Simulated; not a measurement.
# Simulated STM of Ag(110)-(2x1)-S, hollow site, part 2 of 4

What would an STM show on Ag(110)-(2x1)-S, hollow site at several biases?

Plane-wave DFT, PBE-D3(BJ), built-in PAW (the session's first sound run).

So far, work function, upper face (eV): step 2 (relaxing the slab) 5.31.

### Step 3. Images and spectra

This step: plane-wave DFT, PBE-D3(BJ), built-in PAW; Tersoff-Hamann images.

In the Tersoff-Hamann model the current follows the density of the states between the Fermi level and the bias, at the tip's place. That density is a faint tail, so the mesh is dense, empty bands are added and converged tightly, and narrow windows give the spectrum.

File input.yaml:

```yaml
crystal:
  lattice:
    - [4.09, 0.0, 0.0]
    - [0.0, 5.7841334701, 0.0]
    - [0.0, 0.0, 23.2841334701]
  atoms:
    - { symbol: Ag, position: [0.0, 0.0, 0.3650554577] }
    - { symbol: Ag, position: [0.0, 0.5, 0.3650554577] }
    - { symbol: Ag, position: [0.5, 0.25, 0.4271592662] }
    - { symbol: Ag, position: [0.5, 0.75, 0.4271592662] }
    - { symbol: Ag, position: [0.0, -0.0043413199, 0.4899995744] }
    - { symbol: Ag, position: [0.0, 0.5043413199, 0.4899995744] }
    - { symbol: Ag, position: [0.5, 0.25, 0.5471019073] }
    - { symbol: Ag, position: [0.5, 0.75, 0.5547690555] }
    - { symbol: Ag, position: [0.0, -0.0031383144, 0.6161783811] }
    - { symbol: Ag, position: [0.0, 0.5031383144, 0.6161783811] }
    - { symbol: S, position: [0.5, 0.25, 0.6541886394] }
kpoints:
  mp_grid: { grid: [14, 10, 1] }
hamiltonian:
  xc: pbe
  dispersion: d3bj
scf:
  occupations: { method: fermi_dirac, width: 0.05 }
  convergence: { dr2_threshold: 1.0e-09 }
  n_extra_bands: 23
efield:
  axis: 3
  dipole_correction: true
  ramp_position: 0.97
  ramp_width: 0.06
output:
  band_densities:
    - { e_range: [-0.05, 0] }
    - { e_range: [-0.4, 0] }
    - { e_range: [-1.2, 0] }
    - { e_range: [0, 0.05] }
    - { e_range: [0, 0.4] }
    - { e_range: [0, 1.2] }
    - { e_range: [-2.0, -1.8] }
    - { e_range: [-1.8, -1.6] }
    - { e_range: [-1.6, -1.4] }
    - { e_range: [-1.4, -1.2] }
    - { e_range: [-1.2, -1.0] }
    - { e_range: [-1.0, -0.8] }
    - { e_range: [-0.8, -0.6] }
    - { e_range: [-0.6, -0.4] }
    - { e_range: [-0.4, -0.2] }
    - { e_range: [-0.2, 0.0] }
    - { e_range: [0.0, 0.2] }
    - { e_range: [0.2, 0.4] }
    - { e_range: [0.4, 0.6] }
    - { e_range: [0.6, 0.8] }
    - { e_range: [0.8, 1.0] }
    - { e_range: [1.0, 1.2] }
    - { e_range: [1.2, 1.4] }
    - { e_range: [1.4, 1.6] }
    - { e_range: [1.6, 1.8] }
    - { e_range: [1.8, 2.0] }
  band_residual_tolerance: 0.0001
  dos: { projected: true, e_range: [-5, 4] }
  write_potential: true
  write_density: true
  volumetric_format: npy
```

On the command line:

```sh
dft run input.yaml --threads 4 --pin off --max-ram 6144MiB --backend cpu --events-out ev --progress --plain --runs-dir out
```

Numbers of over 12 decimals in the logs are rounded to 6 here.

What it wrote:

```text
[...]
Crystal: 11 atoms, lattice volume = 550.835 Å³
Basis set: ecut = 420 eV, 10779 PW (Γ)
Bands: 121, of which v1, the nominal top of the filled ones, is band 98 counted from 1 (97 counted from 0)
Symmetry: 4 space group operations
[...]
k-points: 48 of 140
[...]
SCF iter   1: F=—  HF=-76810.099073 eV  |F-HF|=—  |Δ(HF+E_count)|=         —  Δρ=1.77e-3  dr2=2.21e-1  ethr=1.77e-3  p=-0.192 e·Å  D=-6.29e-2 V/Å  ΔV_dip=1.47 eV  dr2_dipole=9.82e-2  V_vac-E_F(+/−)=5.43/3.96 eV  ⟨swp⟩=6.9  Hψ=24265  notcnv=0  defer=402
[...]
SCF iter  10: F=-76810.100161 eV  HF=-76810.100161 eV  |F-HF|=7.86e-10  |Δ(HF+E_count)|=   2.40e-9  Δρ=2.15e-7  dr2=2.71e-10  ethr=1.00e-12  p=-0.151 e·Å  D=-4.96e-2 V/Å  ΔV_dip=1.16 eV  dr2_dipole=1.74e-11  V_vac-E_F(+/−)=5.32/4.17 eV  ⟨swp⟩=20.9  Hψ=28702  notcnv=0
SCF 1 converged in 10 iterations: F = -76810.100161 eV  dr2 = 2.71e-10
[...]
WARN: The output density's exchange-correlation potential varies sharply where the density is thin. Do not read a vacuum level from v_tot or v_xc, or from such a field of the output density. On a cell that repeats whose density bears no net charge and no dipole along the vacuum's axis use v_es (v_loc + v_h of the components); under efield.dipole_correction with no amplitude use v_es + v_field, which holds any externa [...]
SCF converged after 10 iterations
Free energy (F): -76810.100161 eV
[...]
Internal energy: -76810.079575 eV  (E = F + TS)
E sigma→0 (E₀):  -76810.089868 eV
Entropy (-TS):   -0.020586 eV (-1.871 meV/atom)
Fermi energy:    2.489730 eV
Dipole field:    D = -0.049628 V/Å  (p = -0.151072 e·Å, saw-weighted, corrected)
Work function:   Φ+ = 5.3238 eV   Φ− = 4.1682 eV
[...]
--- Band table (eV; the first three rows and the last of 48) ---
  k-point 0: bands = [... 94 lower, 1.2125, 1.6848, 1.8648, 2.4366, 2.4776, 3.5027, 3.6601, 3.9532, ... 19 higher]
  k-point 1: bands = [... 94 lower, 1.1060, 1.4903, 1.8817, 1.9156, 2.9733, 3.4564, 3.7593, 4.4295, ... 19 higher]
  k-point 2: bands = [... 94 lower, 0.7618, 1.1089, 1.8845, 2.0388, 2.5984, 3.9217, 4.4405, 4.7451, ... 19 higher]
  k-point 47: bands = [... 94 lower, 0.8925, 1.3129, 1.5868, 1.6588, 2.0713, 3.1013, 3.6671, 3.8688, ... 19 higher]
--- Band densities, each state counted as filled ---
  window                                       electrons  max residual (eV)  cut levels
  e_range: [-0.05, 0]                           0.214286             3.1e-6           0
  e_range: [-0.4, 0]                            1.242857             3.1e-6           0
  e_range: [-1.2, 0]                            4.614286             3.1e-6           0
  e_range: [0, 0.05]                            0.142857             3.7e-6           0
  e_range: [0, 0.4]                             1.128571             2.8e-5           0
  e_range: [0, 1.2]                             3.342857             4.9e-5           0
  e_range: [-2, -1.8]                           0.228571             1.2e-6           0
  e_range: [-1.8, -1.6]                         0.928571             1.0e-6           0
  e_range: [-1.6, -1.4]                         1.114286             1.1e-6           0
  e_range: [-1.4, -1.2]                         1.128571             1.2e-6           0
  e_range: [-1.2, -1]                           1.042857             1.1e-6           0
  e_range: [-1, -0.8]                           0.828571             1.1e-6           0
  e_range: [-0.8, -0.6]                         0.785714             1.3e-6           0
  e_range: [-0.6, -0.4]                         0.714286             1.4e-6           0
  e_range: [-0.4, -0.2]                         0.542857             1.2e-6           0
  e_range: [-0.2, 0]                            0.700000             3.1e-6           0
  e_range: [0, 0.2]                             0.314286             2.2e-5           0
  e_range: [0.2, 0.4]                           0.814286             2.8e-5           0
  e_range: [0.4, 0.6]                           0.771429             3.2e-5           0
  e_range: [0.6, 0.8]                           0.314286             4.9e-5           0
  e_range: [0.8, 1]                             0.485714             4.1e-5           0
  e_range: [1, 1.2]                             0.642857             4.3e-5           0
  e_range: [1.2, 1.4]                           0.757143             4.5e-5           0
  e_range: [1.4, 1.6]                           0.714286             3.3e-5           0
  e_range: [1.6, 1.8]                           0.785714             1.5e-5           0
  e_range: [1.8, 2]                             0.971429             3.3e-5           0
```

It took 2.4 min on 4 threads of Arm Neoverse V1, shared host; peak memory 3.6 GiB; 9.5 min of CPU time.

This step gave:

| Item | Value |
| --- | --- |
| energy at zero smearing | -76810.0899 eV |
| work function, upper face | 5.324 eV |
| work function, lower face | 4.168 eV |
| dipole along the normal | -0.1511 e·Å |
| decay constant at -0.05 V | 1.335 Å⁻¹ |
| decay constant at -0.4 V | 1.302 Å⁻¹ |
| decay constant at -1.2 V | 1.343 Å⁻¹ |
| decay constant at +0.05 V | 1.232 Å⁻¹ |
| decay constant at +0.4 V | 1.206 Å⁻¹ |
| decay constant at +1.2 V | 1.192 Å⁻¹ |
| step between the vacuum levels | 1.156 eV |

Tip height over the top atom over a1 and a2. Constant current at the density 4.600e-07 e/Å^3, sample bias +0.05 V.

Ten even steps from '_' (3.33 Å) to '@' (3.59 Å):
```
####**********++++++======----------======++++++**********##
##**********++++====----::::::::::::::----====++++**********
##********++++====--::::..............::::--====++++********
##********++++==----::....__________....::----==++++********
##********++++==--::::..______________..::::--==++++********
##********++++==----::....__________....::----==++++********
##********++++====--::::..............::::--====++++********
##**********++++====----::::::::::::::----====++++**********
####**********++++++======----------======++++++**********##
######**************++++++++++++++++++++++**************####
####################**********************##################
######################%%%%%%%%%%%%%%%%%%####################
##############%%%%%%%%%%@@@@@@@@@@@@@@%%%%%%%%%%############
############%%%%%%%%@@@@@@@@@@@@@@@@@@@@@@%%%%%%%%##########
############%%%%%%@@@@@@@@@@@@@@@@@@@@@@@@@@%%%%%%##########
############%%%%%%%%@@@@@@@@@@@@@@@@@@@@@@%%%%%%%%##########
##############%%%%%%%%%%@@@@@@@@@@@@@@%%%%%%%%%%############
######################%%%%%%%%%%%%%%%%%%####################
####################**********************##################
######**************++++++++++++++++++++++**************####
```
Columns: a1 from 0 to 0.967; rows upwards: a2 from 0 to 0.95.

Tip height over the top atom over a1 and a2. Constant current at the density 5.758e-06 e/Å^3, sample bias +0.4 V.

Ten even steps from '_' (3.10 Å) to '@' (3.77 Å):
```
--------================++++++++++++++================------
::::::--------------------------------------------------::::
::::::::::::::::::..........................::::::::::::::::
....................______________________..................
................______________________________..............
....................______________________..................
::::::::::::::::::..........................::::::::::::::::
::::::--------------------------------------------------::::
--------================++++++++++++++================------
========++++++++++++**********************++++++++++++======
++++++++++********##########################********++++++++
************######%%%%%%%%%%%%%%%%%%%%%%%%%%######**********
********######%%%%%%%%@@@@@@@@@@@@@@@@@@%%%%%%%%######******
****########%%%%%%@@@@@@@@@@@@@@@@@@@@@@@@@@%%%%%%########**
############%%%%%%@@@@@@@@@@@@@@@@@@@@@@@@@@%%%%%%##########
****########%%%%%%@@@@@@@@@@@@@@@@@@@@@@@@@@%%%%%%########**
********######%%%%%%%%@@@@@@@@@@@@@@@@@@%%%%%%%%######******
************######%%%%%%%%%%%%%%%%%%%%%%%%%%######**********
++++++++++********##########################********++++++++
========++++++++++++**********************++++++++++++======
```
Columns: a1 from 0 to 0.967; rows upwards: a2 from 0 to 0.95.

Tip height over the top atom over a1 and a2. Constant current at the density 2.726e-06 e/Å^3, sample bias -0.4 V.

Values in Å, 12 rows by 16 columns, each cell a mean:
```
3.25 3.27 3.30 3.34 3.38 3.41 3.44 3.45 3.46 3.45 3.43 3.40 3.36 3.32 3.28 3.26
3.17 3.18 3.19 3.21 3.24 3.26 3.28 3.29 3.29 3.28 3.27 3.25 3.23 3.20 3.19 3.17
3.12 3.13 3.13 3.14 3.15 3.16 3.17 3.17 3.17 3.17 3.16 3.15 3.14 3.14 3.13 3.13
3.15 3.15 3.16 3.18 3.19 3.21 3.22 3.23 3.23 3.23 3.22 3.20 3.18 3.17 3.16 3.15
3.22 3.23 3.26 3.29 3.32 3.35 3.38 3.39 3.39 3.39 3.37 3.34 3.31 3.27 3.24 3.22
3.31 3.33 3.37 3.42 3.47 3.51 3.53 3.55 3.55 3.54 3.52 3.49 3.44 3.40 3.35 3.32
3.39 3.42 3.48 3.54 3.59 3.63 3.67 3.68 3.69 3.68 3.65 3.62 3.57 3.51 3.45 3.41
3.44 3.48 3.53 3.60 3.66 3.70 3.74 3.76 3.76 3.75 3.72 3.68 3.63 3.57 3.50 3.46
3.46 3.50 3.56 3.63 3.69 3.74 3.77 3.79 3.79 3.78 3.76 3.72 3.66 3.60 3.53 3.48
3.45 3.49 3.55 3.61 3.67 3.72 3.75 3.77 3.78 3.77 3.74 3.70 3.65 3.58 3.52 3.47
3.42 3.45 3.50 3.56 3.62 3.66 3.70 3.72 3.72 3.71 3.68 3.65 3.59 3.53 3.47 3.43
3.35 3.37 3.42 3.48 3.53 3.57 3.60 3.62 3.62 3.61 3.59 3.55 3.50 3.45 3.40 3.36
```
Columns: a1 from 0 to 0.967; rows upwards: a2 from 0 to 0.95.

Tip height over the top atom over a1 and a2. Constant current at the density 1.442e-05 e/Å^3, sample bias -1.2 V.

Ten even steps from '_' (3.00 Å) to '@' (3.82 Å):
```
::::--------========++++++++++++++++++++++========--------::
......::::::::::------------======------------::::::::::....
______..............::::::::::::::::::::::..............____
________________________..............______________________
____________________________________________________________
________________________..............______________________
______..............::::::::::::::::::::::..............____
......::::::::::------------======------------::::::::::....
::::--------========++++++++++++++++++++++========--------::
----========++++++**************************++++++========--
======++++++******##########%%%%%%##########******++++++====
++++++++****######%%%%%%%%%%%%%%%%%%%%%%%%%%######****++++++
++++******######%%%%%%@@@@@@@@@@@@@@@@@@%%%%%%######******++
********######%%%%%%@@@@@@@@@@@@@@@@@@@@@@%%%%%%######******
********####%%%%%%@@@@@@@@@@@@@@@@@@@@@@@@@@%%%%%%####******
********######%%%%%%@@@@@@@@@@@@@@@@@@@@@@%%%%%%######******
++++******######%%%%%%@@@@@@@@@@@@@@@@@@%%%%%%######******++
++++++++****######%%%%%%%%%%%%%%%%%%%%%%%%%%######****++++++
======++++++******##########%%%%%%##########******++++++====
----========++++++**************************++++++========--
```
Columns: a1 from 0 to 0.967; rows upwards: a2 from 0 to 0.95.

Density over a1 and a2. Constant height 3.5 Å over the top atom, sample bias -1.2 V.

Ten even steps from '_' (0.45 × 1e-5 e/Å³) to '@' (3.77 × 1e-5 e/Å³):
```
____................::::::::::::::::::::::................__
________________..............................______________
____________________________________________________________
____________________________________________________________
____________________________________________________________
____________________________________________________________
____________________________________________________________
________________..............................______________
____................::::::::::::::::::::::................__
..........::::::::--------------------------::::::::........
....::::::::------======++++++++++++++======------::::::::..
::::::::------====++++******######******++++====------::::::
::::------====++++**####%%%%%%%%%%%%%%####**++++====------::
--------====++++**####%%%%@@@@@@@@@@%%%%####**++++====------
--------====++****##%%%%@@@@@@@@@@@@@@%%%%##****++====------
--------====++++**####%%%%@@@@@@@@@@%%%%####**++++====------
::::------====++++**####%%%%%%%%%%%%%%####**++++====------::
::::::::------====++++******######******++++====------::::::
....::::::::------======++++++++++++++======------::::::::..
..........::::::::--------------------------::::::::........
```
Columns: a1 from 0 to 0.967; rows upwards: a2 from 0 to 0.95.

Local density of states 4 A over the top atom against energy, zero at the Fermi level; values in e/(Å³ eV):

| energy (eV) | mean over the cell | over S (atom 11) | over Ag (atom 9) |
| --- | --- | --- | --- |
| -1.90 | 2.1e-7 | 2.9e-7 | 1.6e-7 |
| -1.70 | 1.7e-6 | 3.7e-6 | 1.2e-6 |
| -1.50 | 3.4e-6 | 6.5e-6 | 2.7e-6 |
| -1.30 | 3.4e-6 | 8.8e-6 | 2.1e-6 |
| -1.10 | 4.7e-6 | 1.3e-5 | 2.5e-6 |
| -0.90 | 3.4e-6 | 8.3e-6 | 2.4e-6 |
| -0.70 | 4.0e-6 | 7.4e-6 | 3.4e-6 |
| -0.50 | 3.0e-6 | 6.0e-6 | 2.3e-6 |
| -0.30 | 1.9e-6 | 3.8e-6 | 1.5e-6 |
| -0.10 | 1.8e-6 | 3.9e-6 | 1.2e-6 |
| -0.03 | 1.1e-6 | 2.2e-6 | 7.4e-7 |
| 0.03 | 2.7e-6 | 3.2e-6 | 2.8e-6 |
| 0.10 | 4.2e-6 | 7.0e-6 | 3.8e-6 |
| 0.30 | 4.4e-6 | 8.8e-6 | 3.7e-6 |
| 0.50 | 4.9e-6 | 8.4e-6 | 4.3e-6 |
| 0.70 | 1.7e-6 | 2.9e-6 | 1.5e-6 |
| 0.90 | 2.8e-6 | 3.9e-6 | 2.8e-6 |
| 1.10 | 3.6e-6 | 5.3e-6 | 3.4e-6 |
| 1.30 | 2.6e-6 | 2.4e-6 | 3.0e-6 |
| 1.50 | 9.5e-6 | 1.4e-5 | 9.0e-6 |
| 1.70 | 1.3e-5 | 2.5e-5 | 1.1e-5 |
| 1.90 | 1.8e-5 | 2.3e-5 | 1.9e-5 |

(Continued in part 3 of 4.)

[Logs are printed without paths, hosts, clocks, repeated set-up lines and the standing remarks that a program may print on its own settings, such as how far it seeks lower states.]

[Hosts, paths, dates, database ids (printed as entryN), source tags and the programs' standing remarks are cut or masked in the printed files.]
